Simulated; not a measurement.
# Simulated STM of H-SnSn-H chair, 2 layers, AA, part 3 of 3

What would an STM show on H-SnSn-H chair, 2 layers, AA at several biases?

Plane-wave DFT, PBE-D4, built-in PAW (the session's first sound run).

So far. Step 2 (Relaxation): The lattice constant a goes from 4.587 to 4.681 Å. Step 3 (Band densities for the images): Over the biases and setpoints the corrugation runs from 0.052 to 0.67 Å.

## 4. Another functional: hamiltonian.xc = "r2scan"

This step: plane-wave DFT, r2SCAN, built-in PAW; Tersoff-Hamann images, but for the change named below.

The geometry is kept and the functional is r2SCAN; other changes against the main runs: but for the change named below files and no dispersion term, which doesn't act on the electrons.

Contents of input.yaml:

```yaml
crystal:
  lattice:
    - [4.6813082291, 0.0, 0.0]
    - [-2.3406541145, 4.0541318493, 0.0]
    - [0.0, 0.0, 26.0695558239]
  atoms:
    - { symbol: H, position: [0.6666666667, 0.3333333333, 0.326050818] }
    - { symbol: Sn, position: [0.6666666667, 0.3333333333, 0.3927264673] }
    - { symbol: Sn, position: [0.3333333333, 0.6666666667, 0.4242376783] }
    - { symbol: H, position: [0.3333333333, 0.6666666667, 0.4908203565] }
    - { symbol: H, position: [0.6666666667, 0.3333333333, 0.5091796435] }
    - { symbol: Sn, position: [0.6666666667, 0.3333333333, 0.5757623217] }
    - { symbol: Sn, position: [0.3333333333, 0.6666666667, 0.6072735327] }
    - { symbol: H, position: [0.3333333333, 0.6666666667, 0.673949182] }
kpoints:
  mp_grid: { grid: [18, 18, 1] }
hamiltonian:
  xc: r2scan
scf:
  occupations: { method: fermi_dirac, width: 0.05 }
  convergence: { dr2_threshold: 1.0e-09 }
  n_extra_bands: 15
efield:
  axis: 3
  dipole_correction: true
  ramp_position: 0.97
  ramp_width: 0.06
output:
  band_densities: [{ e_range: [-2.0, 0] }, { e_range: [0, 2.0] }]
  write_potential: true
  write_density: true
  volumetric_format: npy
basis:
  ecutwfc: "600 eV"
```

Launch:

```
> dft run input.yaml --threads 4 --pin off --max-ram 6144MiB --backend cpu --events-out ev --progress --plain --runs-dir out
```

Numbers of over 12 decimals in the logs are rounded to 6 here.

What it wrote:

```text
[...]
Crystal: 8 atoms, lattice volume = 494.765 Å³
Basis set: ecut = 600 eV, 16545 PW (Γ), exchange–correlation on 160×160×864 points (64 copies of the dense FFT grid, shifted against one another)
Bands: 45, of which v1, the nominal top of the filled ones, is band 30 counted from 1 (29 counted from 0)
Symmetry: 6 space group operations
k-points: 37 of 324 (time reversal used)
[...]
SCF iter   1: F=—  HF=-24216.675432 eV  |F-HF|=—  |Δ(HF+E_count)|=         —  Δρ=2.72e-3  dr2=4.33e-2  dr2_τ=2.09e-2  ethr=1.77e-3  p=0.000 e·Å  D=3.97e-14 V/Å  ΔV_dip=-0.00 eV  dr2_dipole=3.35e-12  V_vac-E_F(+/−)=4.91/4.91 eV  ⟨swp⟩=8.0  Hψ=8524  notcnv=0  defer=94
[...]
SCF iter  10: F=-24216.640627 eV  HF=-24216.640627 eV  |F-HF|=8.37e-11  |Δ(HF+E_count)|=  2.47e-10  Δρ=1.24e-7  dr2=2.68e-10  dr2_τ=3.93e-12  ethr=1.67e-12  p=-0.000 e·Å  D=-1.42e-6 V/Å  ΔV_dip=0.00 eV  dr2_dipole=8.22e-11  V_vac-E_F(+/−)=4.79/4.79 eV  ⟨swp⟩=2.0  Hψ=4936  notcnv=0
SCF 1 converged in 10 iterations: F = -24216.640627 eV  dr2 = 2.68e-10
[...]
SCF converged after 10 iterations
Free energy (F): -24216.640627 eV
[...]
Internal energy: -24216.640594 eV  (E = F + TS)
E sigma→0 (E₀):  -24216.640610 eV
Entropy (-TS):   -0.000034 eV (-0.004 meV/atom)
Fermi energy:    -1.250434 eV
Dipole field:    D = 0.000006 V/Å  (p = 0.000017 e·Å, saw-weighted, corrected)
Work function:   Φ+ = 4.7913 eV   Φ− = 4.7915 eV
[...]
--- Band table (eV; the first three rows and the last of 37) ---
  k-point 0: bands = [... 26 lower, -1.7027, -1.7027, -1.5673, -1.5673, -1.0073, -0.4610, 1.8009, 1.9806, ... 11 higher]
  k-point 1: bands = [... 26 lower, -2.0817, -1.9678, -1.7637, -1.6269, -0.5081, -0.1917, 1.7960, 1.9410, ... 11 higher]
  k-point 2: bands = [... 26 lower, -2.7594, -2.4389, -1.9246, -1.7847, 0.0812, 0.2469, 1.7697, 1.9520, ... 11 higher]
  k-point 36: bands = [... 26 lower, -4.3076, -4.1282, -3.9308, -3.9308, 1.9729, 2.2018, 2.2018, 3.3642, ... 11 higher]
--- Band densities, each state counted as filled ---
  window                                       electrons  max residual (eV)  cut levels
  e_range: [-2, 0]                              3.172840             2.7e-6           0
  e_range: [0, 2]                               1.864198             1.5e-4           0
```

Elapsed: 97 s, on 4 threads of Arm Neoverse V1, shared host; peak memory 3 GiB; 6.3 min of CPU time.

This step gave:

* dipole along the normal: 1.73e-5 e·Å
* decay constant at -2 V: 1.324 Å⁻¹
* decay constant at +2 V: 1.003 Å⁻¹

Tip height over the top atom over a1 and a2. Constant current at the density 6.042e-07 e/Å^3, sample bias -2 V.

Ten even steps from '0' (2.84 Å) to '9' (3.17 Å):
```
11223456666665432211
12344567777765443211
22456778888776542211
23467889998876432212
34578899998875432222
45678999998765432223
46789999998764322223
56789999987653221223
56789999876543211234
56788888765432111234
56778877654321001234
56677766543210001234
45566554332100001233
44454443221000001223
33443332211000011223
22322222111111111222
22222222222222222222
11111222233333222211
11112233344443332211
11122344555554432211
```
Columns: a1 from 0 to 0.95; rows upwards: a2 from 0 to 0.95.

Tip height over the top atom over a1 and a2. Constant current at the density 6.230e-06 e/Å^3, sample bias +2 V.

Ten even steps from '_' (2.82 Å) to '@' (3.14 Å):
```
++++++++++********************++++++++++
++++++******##############******++++++++
++++****####%%%%%%%%%%%%####****++++++++
++++**####%%%%@@@@@@%%%%####**++++======
++****##%%@@@@@@@@@@@@%%##****++========
++**##%%%%@@@@@@@@@@%%%%##**++==========
++**##%%@@@@@@@@@@@@%%##**++==--------==
++**##%%@@@@@@@@@@%%##**++==----::----==
++**##%%@@@@@@@@%%##**++==--::::::::--==
++**##%%%%@@%%%%##**++==--::......::--==
++**##%%%%%%%%##**++==--::..____..::--==
++**##########**++==--::..______..::--==
++****####****++==--::..________..::--==
++**********++==--::..__________..::--==
++++****++++==----::..________..::----==
++++++++++====--::::..........::::--====
++++++++======----::::::::::::----======
++++++++======------------------======++
++++++++============================++++
++++++++++++++++++++++++++++++++++++++++
```
Columns: a1 from 0 to 0.95; rows upwards: a2 from 0 to 0.95.

The gap is 0.56 eV.

## 5. Another functional: hamiltonian.xc = "lda"

This step: plane-wave DFT, LDA, built-in PAW; Tersoff-Hamann images, but for the change named below.

The geometry is kept and the functional is LDA; other changes against the main runs: but for the change named below files and no dispersion term, which doesn't act on the electrons.

Changes to input.yaml since step 4:

```diff
@@ -17,3 +17,3 @@
 hamiltonian:
-  xc: r2scan
+  xc: lda
 scf:
```

What it wrote:

```text
[...]
Crystal: 8 atoms, lattice volume = 494.765 Å³
Basis set: ecut = 600 eV, 16545 PW (Γ)
Bands: 45, of which v1, the nominal top of the filled ones, is band 30 counted from 1 (29 counted from 0)
Symmetry: 6 space group operations
k-points: 37 of 324 (time reversal used)
[...]
SCF iter   1: F=—  HF=-23578.636418 eV  |F-HF|=—  |Δ(HF+E_count)|=         —  Δρ=5.41e-3  dr2=1.43e-1  ethr=1.77e-3  p=0.000 e·Å  D=3.97e-14 V/Å  ΔV_dip=-0.00 eV  dr2_dipole=4.76e-10  V_vac-E_F(+/−)=5.24/5.24 eV  ⟨swp⟩=8.2  Hψ=8618  notcnv=0  defer=100
[...]
SCF iter  10: F=-23578.595409 eV  HF=-23578.595409 eV  |F-HF|=2.18e-11  |Δ(HF+E_count)|=  9.82e-10  Δρ=1.50e-7  dr2=1.31e-10  ethr=1.67e-12  p=-0.000 e·Å  D=-2.54e-7 V/Å  ΔV_dip=0.00 eV  dr2_dipole=3.73e-12  V_vac-E_F(+/−)=4.98/4.98 eV  ⟨swp⟩=15.1  Hψ=9038  notcnv=0
SCF 1 converged in 10 iterations: F = -23578.595409 eV  dr2 = 1.31e-10
[...]
SCF converged after 10 iterations
Free energy (F): -23578.595409 eV
[...]
Internal energy: -23578.594708 eV  (E = F + TS)
E sigma→0 (E₀):  -23578.595058 eV
Entropy (-TS):   -0.000701 eV (-0.088 meV/atom)
Fermi energy:    -1.482353 eV
Dipole field:    D = 0.000001 V/Å  (p = 0.000004 e·Å, saw-weighted, corrected)
Work function:   Φ+ = 4.9755 eV   Φ− = 4.9755 eV
[...]
--- Band table (eV; the first three rows and the last of 37) ---
  k-point 0: bands = [... 26 lower, -1.7452, -1.7452, -1.6063, -1.6063, -1.4537, -0.7870, 1.4047, 1.6961, ... 11 higher]
  k-point 1: bands = [... 26 lower, -2.2123, -2.0068, -1.8031, -1.6627, -0.8567, -0.5120, 1.4007, 1.6363, ... 11 higher]
  k-point 2: bands = [... 26 lower, -2.8365, -2.4370, -1.9559, -1.8120, -0.2886, -0.0860, 1.3943, 1.5855, ... 11 higher]
  k-point 36: bands = [... 26 lower, -4.2493, -4.0623, -3.7436, -3.7436, 1.5344, 1.7196, 1.7196, 2.8533, ... 11 higher]
--- Band densities, each state counted as filled ---
  window                                       electrons  max residual (eV)  cut levels
  e_range: [-2, 0]                              4.098765             4.5e-6           0
  e_range: [0, 2]                               2.123457             4.3e-4           0
```

Elapsed: 59 s, on 4 threads; peak memory 2.1 GiB; 3.8 min of CPU time.

This step gave:

```yaml
energy_at_zero_smearing: -23578.5951 eV
dipole_along_the_normal: 3.82e-6 e·Å
decay_constant_at_minus_2_v: 1.348 Å⁻¹
decay_constant_at_plus_2_v: 1.024 Å⁻¹
```

Tip height over the top atom over a1 and a2. Constant current at the density 1.910e-06 e/Å^3, sample bias -2 V.

Ten even steps from '0' (2.78 Å) to '9' (3.22 Å):
```
11223456666665432211
12245567777765542211
22456778888776542211
23567889998876532212
34578899998875432112
45678999998765432123
46789999998764321123
56789999987654211124
56789999876543211234
56788888765432101234
56778877654321001234
56677766543210001234
45566554432100001234
44555443221000001223
33443332110000001123
22222221111111111122
22222111122222211112
11111122233333222111
11112233444444332211
01122344555554432211
```
Columns: a1 from 0 to 0.95; rows upwards: a2 from 0 to 0.95.

Tip height over the top atom over a1 and a2. Constant current at the density 1.249e-05 e/Å^3, sample bias +2 V.

Ten even steps from '0' (2.77 Å) to '9' (3.19 Å):
```
33445566666666554433
34455677777776554433
44566788888876654433
45567889998876554333
45678999999876544334
56788999998876543334
56789999998765433334
56789999987654322234
56789999876543211234
56788988765432111234
56788887654321001234
56777776543210001234
56666665432100001234
55565554321000001234
45555443211000011234
44444433211111112334
44443333222222223333
33333333333333333333
33333444444444444333
33344455555555544433
```
Columns: a1 from 0 to 0.95; rows upwards: a2 from 0 to 0.95.

The gap is 0.15 eV.

## 6. Another functional: hamiltonian.xc = "hse06"

This step: plane-wave DFT, HSE06, built-in PAW; Tersoff-Hamann images, but for the change named below.

The geometry is kept and the functional is HSE06; other changes against the main runs: but for the change named below files, k-mesh 18×18×1 → 7×7×1 and no dispersion term, which doesn't act on the electrons.

Changes to input.yaml since step 5:

```diff
@@ -15,5 +15,5 @@
 kpoints:
-  mp_grid: { grid: [18, 18, 1] }
+  mp_grid: { grid: [7, 7, 1] }
 hamiltonian:
-  xc: lda
+  xc: hse06
 scf:
```

What it wrote:

```text
[...]
Crystal: 8 atoms, lattice volume = 494.765 Å³
Basis set: ecut = 600 eV, 16545 PW (Γ)
Bands: 45, of which v1, the nominal top of the filled ones, is band 30 counted from 1 (29 counted from 0)
Symmetry: 6 space group operations
k-points: 8 of 49 (time reversal used)
[...]
k-point 7: bands = [... 26 lower, -4.5131, -4.2884, -4.2222, -4.1668, 2.2607, 2.2824, 2.4238, 3.1393, ... 11 higher]
--- Band densities, each state counted as filled ---
  window                                       electrons  max residual (eV)  cut levels
  e_range: [-2, 0]                              2.367347             2.6e-4           0
  e_range: [0, 2]                               1.551020             8.2e-5           0
[key lines of the parts left out:]
Free energy (F): -24175.428848 eV
Fermi energy:    -1.282165 eV
Dipole field:    D = -0.000002 V/Å  (p = -0.000004 e·Å, saw-weighted, corrected)
Work function:   Φ+ = 4.8253 eV   Φ− = 4.8253 eV
```

The job ended after 11 min (4 threads; peak memory 3.8 GiB).

The gap is 0.85 eV.

## 7. Varying the input

This step: plane-wave DFT, PBE-D4, built-in PAW; Tersoff-Hamann images.

A run with a changed input: it repeats the earlier run that gave the images with kpoints.mp_grid.grid from [18, 18, 1] to [4, 4, 1]; its output block differs too.

Changes to input.yaml since step 6:

```diff
@@ -15,5 +15,6 @@
 kpoints:
-  mp_grid: { grid: [7, 7, 1] }
+  mp_grid: { grid: [4, 4, 1] }
 hamiltonian:
-  xc: hse06
+  xc: pbe
+  dispersion: d4
 scf:
```

What it wrote:

```text
[...]
Crystal: 8 atoms, lattice volume = 494.765 Å³
Basis set: ecut = 600 eV, 16545 PW (Γ)
Bands: 45, of which v1, the nominal top of the filled ones, is band 30 counted from 1 (29 counted from 0)
Symmetry: 6 space group operations
k-points: 4 of 16 (time reversal used)
[...]
SCF iter   1: F=—  HF=-24159.499499 eV  |F-HF|=—  |Δ(HF+E_count)|=         —  Δρ=1.40e-3  dr2=3.32e-2  ethr=1.77e-3  p=0.000 e·Å  D=3.97e-14 V/Å  ΔV_dip=-0.00 eV  dr2_dipole=8.55e-8  V_vac-E_F(+/−)=4.87/4.87 eV  ⟨swp⟩=7.2  Hψ=889  notcnv=0  defer=5
[...]
SCF iter  10: F=-24159.494910 eV  HF=-24159.494910 eV  |F-HF|=8.00e-11  |Δ(HF+E_count)|=   1.72e-9  Δρ=1.05e-7  dr2=1.38e-10  ethr=1.67e-12  p=-0.000 e·Å  D=-8.24e-7 V/Å  ΔV_dip=0.00 eV  dr2_dipole=4.14e-11  V_vac-E_F(+/−)=4.75/4.75 eV  ⟨swp⟩=14.5  Hψ=866  notcnv=0
SCF 1 converged in 10 iterations: F = -24159.494910 eV  dr2 = 1.38e-10
[...]
SCF converged after 10 iterations
Free energy (F): -24159.494910 eV
[...]
Internal energy: -24159.490846 eV  (E = F + TS)
E sigma→0 (E₀):  -24159.492878 eV
Entropy (-TS):   -0.004064 eV (-0.508 meV/atom)
Fermi energy:    -1.206252 eV
Dipole field:    D = 0.000005 V/Å  (p = 0.000013 e·Å, saw-weighted, corrected)
Work function:   Φ+ = 4.7472 eV   Φ− = 4.7473 eV
[...]
--- Band table (eV) ---
  k-point 0: bands = [... 26 lower, -1.5014, -1.5014, -1.3670, -1.3670, -1.0860, -0.4758, 1.6010, 1.9618, ... 11 higher]
  k-point 1: bands = [... 26 lower, -3.4903, -3.1129, -2.2342, -2.0887, 0.3167, 0.5391, 1.6649, 2.5105, ... 11 higher]
  k-point 2: bands = [... 26 lower, -3.8899, -3.5393, -2.7275, -2.5788, 0.0956, 0.1738, 2.0182, 2.0715, ... 11 higher]
  k-point 3: bands = [... 26 lower, -3.7691, -3.6011, -3.3991, -3.3924, 1.7963, 2.0096, 2.1940, 2.3530, ... 11 higher]
--- Band densities, each state counted as filled ---
  window                                       electrons  max residual (eV)  cut levels
  e_range: [-2, 0]                              3.500000             3.3e-6           0
  e_range: [0, 2]                               2.500000             7.9e-5           0
```

The job ended after 8.8 s (4 threads; peak memory 1 GiB).

| quantity | this run | earlier run | difference |
| --- | --- | --- | --- |
| decay constant at -2 V (Å⁻¹) | 1.380 | 1.313 | 0.067 |
| corrugation at -2 V, setpoint from 3 Å (Å) | 0.3390 | 0.3931 | -0.054 |
| decay constant at +2 V (Å⁻¹) | 0.9963 | 0.9916 | 0.0047 |
| corrugation at +2 V, setpoint from 3 Å (Å) | 0.3912 | 0.4369 | -0.046 |

What moves beyond 0.01 in its unit (for the dipole 0.5 % and 5e-5 e·Å, for corrugations under 0.1 Å a tenth of their size): decay constant at -2 V (+0.0674 Å⁻¹), corrugation at -2 V, setpoint from 3 Å (-0.0541 Å) and corrugation at +2 V, setpoint from 3 Å (-0.0457 Å).

The change shows in the results, which are not taken further.

## 8. A changed input

Another changed input: it repeats the earlier run that gave the images with efield.dipole_correction from true to false and efield.amplitude to 0.1; its output block differs too.

Changes to input.yaml since step 7:

```diff
@@ -15,3 +15,3 @@
 kpoints:
-  mp_grid: { grid: [4, 4, 1] }
+  mp_grid: { grid: [18, 18, 1] }
 hamiltonian:
@@ -25,5 +25,6 @@
   axis: 3
-  dipole_correction: true
+  dipole_correction: false
   ramp_position: 0.97
   ramp_width: 0.06
+  amplitude: 0.1
 output:
```

What it wrote:

```text
[...]
Crystal: 8 atoms, lattice volume = 494.765 Å³
Basis set: ecut = 600 eV, 16545 PW (Γ)
Bands: 45, of which v1, the nominal top of the filled ones, is band 30 counted from 1 (29 counted from 0)
Symmetry: 6 space group operations
k-points: 37 of 324 (time reversal used)
[...]
SCF iter   1: F=—  HF=-24159.719288 eV  |F-HF|=—  |Δ(HF+E_count)|=         —  Δρ=1.82e-3  dr2=1.08e-1  ethr=1.77e-3  p=0.000 e·Å  V_vac-E_F(+/−)=5.94/3.60 eV  ⟨swp⟩=8.0  Hψ=8550  notcnv=0  defer=94
[...]
SCF iter  10: F=-24159.698151 eV  HF=-24159.698151 eV  |F-HF|=1.46e-11  |Δ(HF+E_count)|=   1.43e-9  Δρ=9.19e-8  dr2=5.14e-11  ethr=1.13e-12  p=0.120 e·Å  V_vac-E_F(+/−)=5.85/3.62 eV  ⟨swp⟩=3.8  Hψ=5180  notcnv=0
SCF 1 converged in 10 iterations: F = -24159.698151 eV  dr2 = 5.14e-11
[...]
SCF converged after 10 iterations
[...]
Free energy (F): -24159.698151 eV
[...]
Internal energy: -24159.697791 eV  (E = F + TS)
E sigma→0 (E₀):  -24159.697971 eV
Entropy (-TS):   -0.000360 eV (-0.045 meV/atom)
Fermi energy:    -1.204512 eV
Dipole field:    D = 0.043993 V/Å  (p = 0.120288 e·Å, saw-weighted)
Work function:   not extracted (applied field tilts the vacuum); planar V_es + V_field profile in the machine report
[...]
--- Band table (eV; the first three rows and the last of 37) ---
  k-point 0: bands = [... 26 lower, -1.5592, -1.5592, -1.3743, -1.3743, -1.1148, -0.4907, 1.5687, 1.9036, ... 11 higher]
  k-point 1: bands = [... 26 lower, -1.9790, -1.7778, -1.6169, -1.4310, -0.5705, -0.2156, 1.5680, 1.8625, ... 11 higher]
  k-point 2: bands = [... 26 lower, -2.6070, -2.2338, -1.7691, -1.5809, -0.0092, 0.2181, 1.5678, 1.8422, ... 11 higher]
  k-point 36: bands = [... 26 lower, -4.0421, -3.8253, -3.6487, -3.5851, 1.9330, 1.9847, 2.0089, 3.0906, ... 11 higher]
--- Band densities, each state counted as filled ---
  window                                       electrons  max residual (eV)  cut levels
  e_range: [-2, 0]                              3.802469             2.0e-6           0
  e_range: [0, 2]                               2.049383             1.6e-4           0
```

Elapsed: 61 s, on 4 threads; peak memory 2.1 GiB; 4 min of CPU time.

| quantity | this run | earlier run | difference |
| --- | --- | --- | --- |
| dipole along the normal (e·Å) | 0.1203 | 3.11e-7 | 0.12 |
| decay constant at -2 V (Å⁻¹) | 1.387 | 1.313 | 0.074 |
| corrugation at -2 V, setpoint from 3 Å (Å) | 0.4045 | 0.3931 | 0.011 |
| decay constant at +2 V (Å⁻¹) | 1.082 | 0.9916 | 0.090 |
| corrugation at +2 V, setpoint from 3 Å (Å) | 0.4122 | 0.4369 | -0.025 |

The applied field differs between the two, so the dipoles differ in any case.

With the dipole correction off, the periodic images add a field of their own to the typed one.

Besides the dipole, what moves beyond 0.01 in its unit (for the dipole 0.5 % and 5e-5 e·Å, for corrugations under 0.1 Å a tenth of their size): decay constant at +2 V (+0.0903 Å⁻¹), decay constant at -2 V (+0.0741 Å⁻¹), corrugation at +2 V, setpoint from 3 Å (-0.0246 Å) and corrugation at -2 V, setpoint from 3 Å (+0.0114 Å).

These numbers are not those of the isolated slab.

## 9. Summary of results

| Property | Result |
| --- | --- |
| filled states, sample bias -1.2 V, setpoint the mean density at 3 Å | corrugation 0.24 Å, highest over H |
| filled states, sample bias -1.2 V, setpoint the mean density at 5 Å | corrugation 0.061 Å, highest over H |
| filled states, sample bias -2 V, setpoint the mean density at 3 Å | corrugation 0.39 Å, highest over H |
| filled states, sample bias -2 V, setpoint the mean density at 5 Å | corrugation 0.12 Å, highest over H |
| filled states, sample bias -2.8 V, setpoint the mean density at 3 Å | corrugation 0.67 Å, highest over H |
| filled states, sample bias -2.8 V, setpoint the mean density at 5 Å | corrugation 0.27 Å, highest over H |
| empty states, sample bias +1.2 V, setpoint the mean density at 3 Å | corrugation 0.24 Å, highest over H |
| empty states, sample bias +1.2 V, setpoint the mean density at 5 Å | corrugation 0.052 Å, highest over H |
| empty states, sample bias +2 V, setpoint the mean density at 3 Å | corrugation 0.44 Å, highest over H |
| empty states, sample bias +2 V, setpoint the mean density at 5 Å | corrugation 0.16 Å, highest over H |
| empty states, sample bias +2.8 V, setpoint the mean density at 3 Å | corrugation 0.46 Å, highest over H |
| empty states, sample bias +2.8 V, setpoint the mean density at 5 Å | corrugation 0.10 Å, highest over H |

**Reading.** The bright spots lie over H in the filled states and over H in the empty states, with corrugations from 0.052 to 0.67 Å. Between 3 and 5 Å the density falls as exp(−2κz) with κ from 0.79 to 1.43 Å⁻¹, so the current drops by a factor of 4.8 to 18 per ångström. Biases count from the Fermi level of the run, which lies in the gap, so windows that don't reach a band edge give no image. The Tersoff-Hamann model takes an s-wave tip and leaves out forces between tip and sample. Spin-orbit coupling is left out, which matters for the bands of elements this heavy.

[Logs are printed without paths, hosts, clocks, repeated set-up lines and the standing remarks that a program may print on its own settings, such as how far it seeks lower states.]

[Hosts, paths, dates, database ids (printed as entryN), source tags and the programs' standing remarks are cut or masked in the printed files.]
